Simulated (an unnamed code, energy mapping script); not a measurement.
## LiTiO2 in the alpha-NaFeO2 structure: exchange couplings from total energies

Wanted: the magnetic order of LiTiO2 in the alpha-NaFeO2 structure, its couplings and an estimate of its ordering temperature, by PBE+U with a computed U.

Main program and level: unnamed code; PBE with U on Ti d by linear response, ortho-atomic projectors; plane waves, U on orthogonalised atomic orbitals unless named otherwise, collinear spin, no spin–orbit coupling.

## (1) Starting point

The structure is trigonal, space group R-3m (No. 166). The conventional cell has a = 3.020 Å, b = 3.020 Å, c = 14.381 Å, α = 90.00°, β = 90.00°, γ = 120.00°. Nearest to Li lie 6 O at 2.17 Å. Ti has 6 O at 2.07 Å nearest. Nearest to O lie 3 Ti at 2.07 Å and 3 Li at 2.17 Å. alpha-NaFeO2 prototype, lattice guessed from radii. Farther neighbours and most contacts between anions are not listed.

As a file:

```cif
data_structure
_symmetry_space_group_name_H-M 'P 1'
_symmetry_Int_Tables_number 1
_cell_length_a 5.1009
_cell_length_b 5.1009
_cell_length_c 5.1009
_cell_angle_alpha 34.439
_cell_angle_beta 34.439
_cell_angle_gamma 34.439
_cell_volume 37.86
loop_
_atom_site_label
_atom_site_type_symbol
_atom_site_fract_x
_atom_site_fract_y
_atom_site_fract_z
_atom_site_occupancy
Li1 Li 0.00000 0.00000 0.00000 1
Ti2 Ti 0.50000 0.50000 0.50000 1
O3 O 0.24397 0.24397 0.24397 1
O4 O 0.75603 0.75603 0.75603 1
```

This cell was built for the study (alpha-NaFeO2 prototype, lattice guessed from radii), not taken from an experiment; the compound need not form in this structure.

The cell was relaxed beforehand in the unnamed code under PBE with U = 3 eV on Ti d, ortho-atomic projectors, D3(BJ) dispersion, from parallel moments.

With a computed U no number in the result is fitted to experiment, though U carries the errors of its own one-shot run.

## (2) The Hubbard U from the response of the shell

A small shift of the shell's potential moves charge, once with all else frozen (χ₀) and once with the crystal screening it (χ); U is the difference of their inverses, taken as matrices. The response is summed over a mesh of wavevectors, so that a shifted site feels less of its own images.

File input.yaml:

```yaml
crystal:
  lattice:
    - [1.510010433, -2.615414791, 0.0]
    - [1.510010433, 0.87180493, 4.793605412]
    - [-4.530031299, -2.615414791, 0.0]
  atoms:
    - { symbol: Li, position: [0.5, 0.0, 0.5] }
    - { symbol: Li, position: [0.0, 0.0, 0.0] }
    - { symbol: Ti, position: [0.5, 0.5, 0.0], spin: 1.0 }
    - { symbol: Ti, position: [0.0, 0.5, 0.5], spin: -1.0 }
    - { symbol: O, position: [0.5, 0.731908164, 0.743969388] }
    - { symbol: O, position: [0.0, 0.731908164, 0.243969388] }
    - { symbol: O, position: [0.5, 0.268091836, 0.256030612] }
    - { symbol: O, position: [0.0, 0.268091836, 0.756030612] }
magnetization:
  spin_polarized: true
kpoints:
  mp_grid: { grid: [8, 4, 4] }
hamiltonian:
  xc: pbe
  hubbard:
    sites: [{ species: Ti, l: d, u_eff: linear-response }]
    projectors: ortho-atomic
    lr: { qmesh: [2, 2, 2], qmesh_shift: [0.5, 0.5, 0.5] }
scf:
  occupations: { method: fermi_dirac, width: 0.05 }
output:
  eigenvalues: true
```

The run is started by

```console
$ dft run input.yaml --threads 4 --pin off --max-ram 8192MiB --backend cpu --events-out ev --progress --plain --runs-dir out
```

Numbers of over 12 decimals in the logs are rounded to 6 here.

What it wrote:

```text
Engine: dft, aarch64-unknown-linux-gnu
Pseudopotentials: kind: paw
Pseudopotential: Li, paw, valence charge 3, recommended cutoff 420 eV (normal), Li.paw
Pseudopotential: Ti, paw, valence charge 12, recommended cutoff 420 eV (normal), Ti.paw
Pseudopotential: O, paw, valence charge 6, recommended cutoff 420 eV (normal), O.paw
Functional definition: PBE
  parameter kappa = 0.804
  parameter beta = 0.066725
  exchange = pbe_x(kappa = kappa, mu = beta*pi^2/3)
  correlation = pbe_c(beta = beta)
davidson cushion auto → off  (block headroom 9 ≥ Hubbard manifold empty extent 8; pin scf.eigensolver.cushion to override)
LR-U cycle 1: input U_eff = [0.000, 0.000] eV
Crystal: 8 atoms, lattice volume = 75.726 Å³
Basis set: ecut = 420 eV, 1465 PW (Γ)
Bands: 36, of which v1, the nominal top of the filled ones, is band 27 counted from 1 (26 counted from 0)
Symmetry: 4 space group operations
Space group: P2/m (ITA 10), of the structure as read, at distance tolerance 4.2e-5 Å
Magnetic group: BNS 10.49 (UNI 56), of the structure as read, at distance tolerance 4.2e-5 Å
k-points: 50 of 128
Non-local potential: Li, projectors of the file, l = 0: 3, l = 1: 2, l = 2: 1
Non-local potential: Ti, projectors of the file, l = 0: 3, l = 1: 2, l = 2: 3, l = 3: 1
Non-local potential: O, projectors of the file, l = 0: 2, l = 1: 2, l = 2: 1
PAW form: soft (Blöchl's): semilocal exchange-correlation on the pseudo side does not see the compensation charge
PAW one-centre angular grid: Li, 110 points (default); XC on 64 Gauss nodes
PAW one-centre angular grid: Ti, 590 points (default); XC on 64 Gauss nodes
PAW one-centre angular grid: O, 110 points (default); XC on 64 Gauss nodes
Initial density: superposition of atomic densities (chi_scale 0.1, normalization cell, long waves kept (reshape's long-wave potential 0.05 eV rms))
Starting moments: Σ|m| = 2 μB on 2 of 8 sites
Starting magnetic order: antiferromagnet; a translation exchanges its spin sublattices: spin-degenerate at every k-point
Initial wavefunctions: pseudopotential atomic-orbital guess
Functional: x = pbe(κ = 0.804, μ = 0.219515), c = pbe(β = 0.066725)
iter 1 solved again at ethr=1.03e-2 eV; its pass at ethr=1.00e-1 eV (dr2=5.58e0 eV) is discarded
SCF iter   1: F=—  HF=-7689.745377 eV  |F-HF|=—  |Δ(HF+E_count)|=         —  Δρ=4.34e-2 (↑4.34e-2 ↓4.34e-2)  dr2=5.62e0  dr2_m=2.25e-1  M=0.000 μB ∫|m|=1.377 μB  β_m=0.30  ethr=1.03e-2  ⟨swp⟩=2.3  Hψ=8438  notcnv=0
preconditioner: auto → Kerker (q_TF=auto, 2.579 Å⁻¹)  [metal: Δε(μ)=0.004 eV  Ē_g=9.484 eV  σ=0.050 eV  W_gap=0.02  n_scr=28 (ndim 8)  ℏωp=24.9 eV  f_vac=0.000  D(μ)=6.81/eV (n_scr^D=80)]
spin=Collinear: Kerker preconditioning applied to the charge; magnetization (m = ρ↑ − ρ↓) channel mixes plain (no charge-response kernel on spin).
SCF iter   2: F=—  HF=-7689.126796 eV  |F-HF|=—  |Δ(HF+E_count)|=   6.19e-1  Δρ=2.42e-2 (↑2.42e-2 ↓2.42e-2)  dr2=1.27e0  dr2_m=1.89e-1  M=0.000 μB ∫|m|=1.214 μB  β_m=0.30  ethr=1.03e-2  ⟨swp⟩=2.5  Hψ=3638  notcnv=0
SCF iter   3: F=—  HF=-7689.126729 eV  |F-HF|=—  |Δ(HF+E_count)|=   6.71e-5  Δρ=1.77e-2 (↑1.77e-2 ↓1.77e-2)  dr2=4.96e-1  dr2_m=1.39e-1  M=0.000 μB ∫|m|=1.114 μB  β_m=0.30  ethr=2.36e-3  ⟨swp⟩=3.8  Hψ=4156  notcnv=0
SCF iter   4: F=—  HF=-7689.154381 eV  |F-HF|=—  |Δ(HF+E_count)|=   2.77e-2  Δρ=1.28e-2 (↑1.28e-2 ↓1.28e-2)  dr2=5.20e-2  dr2_m=9.88e-2  M=0.000 μB ∫|m|=1.028 μB  β_m=0.30  ethr=9.18e-4  ⟨swp⟩=4.1  Hψ=5028  notcnv=0
SCF iter   5: F=—  HF=-7689.171585 eV  |F-HF|=—  |Δ(HF+E_count)|=   1.72e-2  Δρ=9.29e-3 (↑9.29e-3 ↓9.29e-3)  dr2=2.18e-2  dr2_m=5.74e-2  M=0.000 μB ∫|m|=0.994 μB  β_m=0.30  ethr=9.64e-5  ⟨swp⟩=3.5  Hψ=4047  notcnv=0  defer=1
SCF iter   6: F=—  HF=-7689.180738 eV  |F-HF|=—  |Δ(HF+E_count)|=   9.15e-3  Δρ=7.23e-3 (↑7.23e-3 ↓7.23e-3)  dr2=5.23e-3  dr2_m=3.51e-2  M=0.000 μB ∫|m|=0.959 μB  β_m=0.30  ethr=4.04e-5  ⟨swp⟩=3.0  Hψ=4440  notcnv=0  defer=1
[...]
NSCF: frozen V_eff on 50 k-points
NSCF: frozen V_eff on 256 k-points
DFPT response loops at q = (0.25, 0.25, 0.25) (fractional): preconditioner auto → Kerker (q_TF=auto, 2.579 Å⁻¹) (partly filled bands, converged f_vac=0.000); β = 1.00, the filter's whole step (`scf.mixing.beta` (0.30) is not read by the response loops under this deck's `scf.mixing.preconditioner`; to damp them name `kerker` or `kerker_dos`, under which they read `scf.mixing.beta`, and type it under 1.00, their step now; both keys bind the ground state too); Broyden in place of MSR1
NSCF: frozen V_eff on 256 k-points
DFPT response loops at q = (0.25, 0.25, -0.25) (fractional): mixed as the last ones told, above
LR-U cycle 1: largest |computed − input| of the U and V asked for = 5.2375 eV
LR-U result after 1 cycle(s), on the 2×2×2 q mesh at shift [0.5, 0.5, 0.5]:
  orbit [2]: n₀ = 2.5663, χ₀ = -1.8041 eV⁻¹, χ = -0.1746 eV⁻¹, U = 5.237 eV, projected Ū = 5.237 eV over the magnetic orbit of site 2 (written back: yes)
  orbit [3]: n₀ = 2.5663, χ₀ = -1.8041 eV⁻¹, χ = -0.1746 eV⁻¹, U = 5.237 eV, projected Ū = 5.237 eV over the magnetic orbit of site 2 (written back: yes)
  q = [0.2500, 0.2500, 0.2500], weight 0.5000: sites [2] shifted on 128 pairs of k-points with 36 bands, 17 passes, the loops' stops and last bands leave some 8.4e-5 eV⁻¹ in χ
  q = [0.2500, 0.2500, -0.2500], weight 0.5000: sites [2] shifted on 128 pairs of k-points with 36 bands, 16 passes, the loops' stops and last bands leave some 7.0e-5 eV⁻¹ in χ
[...]
spin=Collinear: Kerker preconditioning applied to the charge; magnetization (m = ρ↑ − ρ↓) channel mixes plain (no charge-response kernel on spin).
[...]
spin-set hold released at iteration 7 (site moments contracting): the magnetisation degrees of freedom join the quasi-Newton model from the next iteration; the mixer history was flushed
[...]
SCF 2 converged in 66 iterations: F = -7681.940239 eV  dr2 = 2.98e-9
Symmetry: 2 space group operations
k-points: 68 of 128
[...]
Starting moments: Σ|m| = 2 μB on 2 of 8 sites; this step starts from the density that it was given
[...]
the translation (0.5, 0, 0.5) carries every atom to within crystal.symmetry.tolerance of an atom of its element with the starting moment reversed, but both spin channels are solved: the run starts from a saved state that isn't shown to keep it, or this solve from the single point that its walk made first
[...]
spin=Collinear: Resta preconditioning applied to the charge; magnetization (m = ρ↑ − ρ↓) channel mixes plain (no charge-response kernel on spin).
[...]
SCF converged after 66 iterations
Magnetization: 0.0000 μB (27.0000 up, 27.0000 down)
Absolute magnetization: 2.0579 μB (∫|ρ↑−ρ↓|, with the PAW one-centre terms)
Spin contamination: 1.0007 ħ² per cell (⟨S²⟩ above its minimum at these occupations)
Per-site moments (μB) at R_I (Å): [(-0.000780142, 0.893491), (0.000780142, 0.893491), (0.718751, 0.852988), (-0.718751, 0.852988), (0.00870586, 0.852988), (-0.00870586, 0.852988), (0.00870586, 0.852988), (-0.00870586, 0.852988)]
Free energy (F): -7681.940239 eV
Harris-Foulkes:  -7681.940239 eV  (|F-HF|=1.47e-8)
Internal energy: -7681.940239 eV  (E = F + TS)
E sigma→0 (E₀):  -7681.940239 eV
Fermi energy:    11.151362 eV
--- Per-component energies (eV) ---
  E_band       = -509.093953
  E_kinetic    = 1297.812911
  E_local      = -3460.536212  (includes V_loc(G=0)·N_el)
  E_nonlocal   = 139.349629
  E_hartree    = 1338.886456
  E_xc         = -517.218483
  E_vxc        = -655.642177  (∫ρ·V_xc dr)
  E_hubbard    = 5.838897  (on-site DFT+U / exact-exchange correction)
  E_vhub       = -0.465148  (the Hubbard potential's part of the band-sum identity)
  E_paw        = -2768.766044  (= ΣΔE_a)
  E_vpaw       = -507.395477  (= ΣTr[D̂ρ^β])
  E_aug_tail   = 0.009831  (compensation charges beyond the density's cutoff)
  E_ewald      = -3717.317224
  E_smearing   = -0.000000  (= −TS)
  E_closure    = 0.000000  (closes the sum)
  Σ components = -7681.940239   (vs F -7681.940239, Δ=0.00e0)
--- Band table (eV; the first three rows and the last of 100) ---
  k-point 0 ↑: bands = [... 23 lower, 7.9852, 7.9882, 8.0512, 9.4111, 12.3947, 13.0483, 13.6521, 14.4866, ... 5 higher]
  k-point 1 ↑: bands = [... 23 lower, 7.4337, 7.8381, 8.1145, 9.5366, 12.6607, 13.2618, 13.5590, 14.3392, ... 5 higher]
  k-point 2 ↑: bands = [... 23 lower, 7.5067, 7.8843, 7.9470, 9.5834, 13.0153, 13.3531, 13.5580, 14.1177, ... 5 higher]
  k-point 49 ↓: bands = [... 23 lower, 6.9194, 7.1264, 7.1408, 8.7299, 12.4674, 13.4825, 14.0829, 14.5419, ... 5 higher]
Occupation matrices written to <dir>
```

Run time: 3.2 min. Hardware: 4 threads of Arm Neoverse V2, shared host; peak memory 1.4 GiB.

In the SCF lines HF is the Harris–Foulkes energy and dr2 the Hartree energy of the density residual, in eV; the loop may stop once dr2 is under the threshold and the program's other checks hold. Hψ counts applications of the Hamiltonian.

The response of each shell:

```tsv
site	electrons	χ₀ (1/eV)	χ (1/eV)	U (eV)
Ti3	2.566	-1.804	-0.1746	5.24
Ti4	2.566	-1.804	-0.1746	5.24
```

For Ti3 the on-site elements alone give 1/χ₀ − 1/χ = 5.17 eV, the inverses of the full matrices 5.24 eV, and the program reports 5.24 eV. The state, moments and gap printed next belong to the closing SCF at this U.

The mean over each element's sites is typed into the runs below, where the first set of runs used U = 3 eV on Ti d, ortho-atomic projectors.

## (3) A run to fix the orbital filling

A corrected shell can settle in several orbital fillings. One parallel run, with an occupation width a fifth wider than the orders use, therefore is to supply the occupation matrices. All orders start from them.

File input.yaml:

```yaml
crystal:
  lattice:
    - [1.510010433, 0.87180493, 4.793605412]
    - [-1.510010433, 0.87180493, 4.793605412]
    - [0.0, -1.743609861, 4.793605412]
  atoms:
    - { symbol: Li, position: [0.0, 0.0, 0.0] }
    - { symbol: Ti, position: [0.5, 0.5, 0.5], spin: 1.0 }
    - { symbol: O, position: [0.243969388, 0.243969388, 0.243969388] }
    - { symbol: O, position: [0.756030612, 0.756030612, 0.756030612] }
magnetization:
  spin_polarized: true
kpoints:
  mp_grid: { grid: [10, 10, 10] }
hamiltonian:
  xc: pbe
  hubbard:
    sites: [{ species: Ti, l: d, u_eff: 5.24 }]
    projectors: ortho-atomic
scf:
  occupations: { method: fermi_dirac, width: 0.06 }
output:
  eigenvalues: true
```

What it wrote:

```text
basis.fft_grid_basis auto: the FFT boxes are laid along the combinations [[1, 0, -1], [0, 1, -1], [0, 0, 1]] of the cell's own vectors, 3.020, 3.020 and 5.101 Å long. The dense box has 24×24×36 points. Along the cell's own vectors, as sized, it would have 36×36×36, 2.25 times as many. Of the 12 symmetry operations that the crystal satisfies within crystal.symmetry.tolerance (time reversal apart; of a slab, those that [...]
[...]
Crystal: 4 atoms, lattice volume = 37.863 Å³
Basis set: ecut = 420 eV, 719 PW (Γ), FFT grids on a1−a3, a2−a3, a3
Bands: 18, of which v1, the nominal top of the filled ones, is band 14 counted from 1 (13 counted from 0)
Symmetry: 12 space group operations
[...]
k-points: 116 of 1000
[...]
Starting moments: Σ|m| = 1 μB on 1 of 4 sites
[...]
SCF iter  14: F=-3840.360823 eV  HF=-3840.360823 eV  |F-HF|=3.68e-9  |Δ(HF+E_count)|=   1.92e-7  Δρ=4.63e-6 (↑4.63e-6 ↓3.80e-6)  dr2=3.27e-8  dr2_m=1.10e-9  M=1.000 μB ∫|m|=1.171 μB  ethr=3.70e-10  ⟨swp⟩=1.1  Hψ=11396  notcnv=0
SCF 1 converged in 14 iterations: F = -3840.360823 eV  dr2 = 3.27e-8
[...]
Symmetry: 4 space group operations
k-points: 282 of 1000
[...]
SCF 2 converged in 10 iterations: F = -3840.965749 eV  dr2 = 1.88e-9
[...]
SCF 3 converged in 7 iterations: F = -3840.965493 eV  dr2 = 6.96e-9
[...]
SCF 4 converged in 2 iterations: F = -3840.965749 eV  dr2 = 3.39e-10
Symmetry: 2 space group operations
k-points: 504 of 1000
[...]
an SCF along what the orbitals of the run's state read of its open shells (or to have them read: on a GPU, or by another smearing), with 10 of the crystal's symmetry operations given up (504 k-points in place of 116), reached no lower state that the run goes on to. This is no proof of a minimum
SCF converged after 2 iterations
Stability not told: the SCF's own minimisation came to no verdict on its close; the lowest value that the minimisation read is 1.0e-2 (residual 5.0e-5): no lower mode is shown, and none is ruled out
Magnetization: 1.0000 μB (14.0000 up, 13.0000 down)
Absolute magnetization: 1.0288 μB (∫|ρ↑−ρ↓|, with the PAW one-centre terms)
[...]
Per-site moments (μB) at R_I (Å): [(-0.000596744, 0.893491), (0.723053, 0.852988), (0.00805391, 0.852988), (0.00805391, 0.852988)]
Free energy (F): -3840.965749 eV
[...]
Internal energy: -3840.965749 eV  (E = F + TS)
E sigma→0 (E₀):  -3840.965749 eV
Fermi energy:    11.304795 eV
[...]
--- Band table (eV; the first three rows and the last of 564) ---
  k-point 0 ↑: bands = [... 10 lower, 7.9662, 8.0113, 8.0527, 8.6828, 12.7146, 13.4333, 14.6749, 15.1910]
  k-point 1 ↑: bands = [... 10 lower, 7.5157, 7.6572, 8.1051, 8.9580, 12.7354, 13.4868, 14.8816, 15.1488]
  k-point 2 ↑: bands = [... 10 lower, 6.5184, 7.1818, 7.9864, 9.2308, 12.7891, 13.6174, 14.6835, 15.2072]
  k-point 281 ↓: bands = [... 10 lower, 6.4252, 7.9091, 7.9121, 13.3876, 13.8044, 14.6863, 15.6072, 15.6226]
Occupation matrices written to <dir>
```

Run time: 98 s. Hardware: 4 threads; peak memory 1.8 GiB.

This step gave:

* final state: ferromagnetic
* electrons in the corrected shells: 2.314 e
* largest moment: 0.723 μB

## (4) Run 1 (parallel; cell A, 8 atoms)

Each cell gets its own parallel run on the same mesh, so that most of the mesh error cancels in the differences.

File input.yaml:

```yaml
crystal:
  lattice:
    - [1.510010433, -2.615414791, 0.0]
    - [1.510010433, 0.87180493, 4.793605412]
    - [-4.530031299, -2.615414791, 0.0]
  atoms:
    - { symbol: Li, position: [0.5, 0.0, 0.5] }
    - { symbol: Li, position: [0.0, 0.0, 0.0] }
    - { symbol: Ti, position: [0.5, 0.5, 0.0], spin: 1.0 }
    - { symbol: Ti, position: [0.0, 0.5, 0.5], spin: 1.0 }
    - { symbol: O, position: [0.5, 0.731908164, 0.743969388] }
    - { symbol: O, position: [0.0, 0.731908164, 0.243969388] }
    - { symbol: O, position: [0.5, 0.268091836, 0.256030612] }
    - { symbol: O, position: [0.0, 0.268091836, 0.756030612] }
magnetization:
  spin_polarized: true
kpoints:
  mp_grid: { grid: [9, 6, 5] }
hamiltonian:
  xc: pbe
  hubbard:
    sites:
      - { species: Ti, l: d, u_eff: 5.24 }
      - { site: 2, l: d, u_eff: 5.24, starting_ns: [{ spin: up, occupation_matrix: ti2_major }, { spin: down, occupation_matrix: ti2_minor }] }
      - { site: 3, l: d, u_eff: 5.24, starting_ns: [{ spin: up, occupation_matrix: ti2_major }, { spin: down, occupation_matrix: ti2_minor }] }
    projectors: ortho-atomic
    occupation_matrices:
      ti2_major:
        matrix:
          - [0.232, 0.175, -0.101, -0.119, 0.206]
          - [0.175, 0.404, -0.123, -0.158, 0.214]
          - [-0.101, -0.123, 0.262, 0.032, -0.158]
          - [-0.119, -0.158, 0.032, 0.256, -0.2]
          - [0.206, 0.214, -0.158, -0.2, 0.487]
      ti2_minor:
        matrix:
          - [0.083, 0.0, 0.0, 0.004, -0.006]
          - [0.0, 0.157, 0.005, 0.003, -0.063]
          - [0.0, 0.005, 0.163, -0.059, 0.003]
          - [0.004, 0.003, -0.059, 0.136, 0.001]
          - [-0.006, -0.063, 0.003, 0.001, 0.135]
scf:
  occupations: { method: fermi_dirac, width: 0.05 }
output:
  eigenvalues: true
```

What it wrote:

```text
Warning: crystal.symmetry: narrowed to the stabiliser of the occupation matrices — unitary ops 8 → 4; lowered by the specified shells (site 2, l: d), (site 3, l: d); largest admitted image defect 2.2e-16, smallest excluded 3.6e-1 — at a splitting's scale: the group the occupation matrices' own texture admits
[...]
Crystal: 8 atoms, lattice volume = 75.726 Å³
Basis set: ecut = 420 eV, 1465 PW (Γ)
Bands: 36, of which v1, the nominal top of the filled ones, is band 27 counted from 1 (26 counted from 0)
Symmetry: 4 space group operations
k-points: 136 of 270
[...]
Starting moments: Σ|m| = 2 μB on 2 of 8 sites
[...]
SCF iter   1: F=—  HF=-7681.687053 eV  |F-HF|=—  |Δ(HF+E_count)|=         —  Δρ=5.21e-2 (↑5.21e-2 ↓3.08e-2)  dr2=2.41e0  dr2_m=4.39e-1  M=2.000 μB ∫|m|=2.069 μB  β_m=1.00  ethr=3.10e-3  ⟨swp⟩=6.4  Hψ=39029  notcnv=0
[...]
SCF iter  14: F=-7681.931277 eV  HF=-7681.931277 eV  |F-HF|=8.42e-9  |Δ(HF+E_count)|=   3.45e-8  Δρ=2.91e-6 (↑2.91e-6 ↓7.30e-7)  dr2=2.93e-9  dr2_m=1.69e-9  M=2.000 μB ∫|m|=2.064 μB  ethr=1.11e-11  ⟨swp⟩=1.0  Hψ=26768  notcnv=0
SCF 1 converged in 14 iterations: F = -7681.931277 eV  dr2 = 2.93e-9
[...]
SCF converged after 14 iterations
an eigenvalue changed by more than its tolerance at an iteration that met the thresholds in force, so the SCF went on 1 time: the last check found none over its tolerance
Magnetization: 2.0000 μB (28.0000 up, 26.0000 down)
Absolute magnetization: 2.0575 μB (∫|ρ↑−ρ↓|, with the PAW one-centre terms)
[...]
Per-site moments (μB) at R_I (Å): [(-0.000596872, 0.893491), (-0.000596872, 0.893491), (0.723035, 0.852988), (0.723035, 0.852988), (0.00806529, 0.852988), (0.00806529, 0.852988), (0.00806529, 0.852988), (0.00806529, 0.852988)]
Free energy (F): -7681.931277 eV
[...]
Internal energy: -7681.931277 eV  (E = F + TS)
E sigma→0 (E₀):  -7681.931277 eV
Fermi energy:    11.308155 eV
[...]
--- Specified on-site occupations, and those of the state reported ---
  electrons in the specified blocks: 4.6300 specified, 4.6281 found
  site 2 (l=d) ↑: largest change of an orbital's occupation 0.0024; electrons 1.6410 specified, 1.6411 found; spectral distance 0.0011
[...]
site 3 (l=d) ↓: largest change of an orbital's occupation 0.0013; electrons 0.6740 specified, 0.6730 found; spectral distance 0.0008
[...]
--- Band table (eV; the first three rows and the last of 272) ---
  k-point 0 ↑: bands = [... 23 lower, 7.9661, 8.0114, 8.0527, 8.6801, 8.9289, 12.7143, 12.8591, 13.4341, ... 5 higher]
  k-point 1 ↑: bands = [... 23 lower, 7.4661, 7.6916, 8.1020, 8.9648, 9.0645, 12.7316, 12.8531, 13.4664, ... 5 higher]
  k-point 2 ↑: bands = [... 23 lower, 7.2684, 7.7285, 8.0451, 9.2275, 9.2412, 12.7615, 12.8198, 13.5412, ... 5 higher]
  k-point 135 ↓: bands = [... 23 lower, 6.8306, 6.9219, 7.2844, 13.3663, 13.5129, 14.2955, 14.4309, 15.2873, ... 5 higher]
Occupation matrices written to <dir>
```

It took 17 s on 4 threads; peak memory 0.87 GiB.

Spin moment in the sphere by atom:

```tsv
atom	spin moment in the sphere (μB)
Li1	-0.001
Li2	-0.001
Ti3	0.723
Ti4	0.723
O5	0.008
O6	0.008
O7	0.008
O8	0.008
```

The run ends ferromagnetic.

(Continued in part 2 of 3.)

[Logs and program files are shortened in this print: banners, set-up blocks, solver, clock and traceback lines can be left out without a mark of their own.]

[Logs are printed without paths, hosts, clocks, repeated set-up lines and the standing remarks that a program may print on its own settings, such as how far it seeks lower states.]

[Hosts, paths, dates, database ids (printed as entryN), source tags and the programs' standing remarks are cut or masked in the printed files.]

[Where a cell is said to come from a database of computed structures, the database is the Materials Project.]
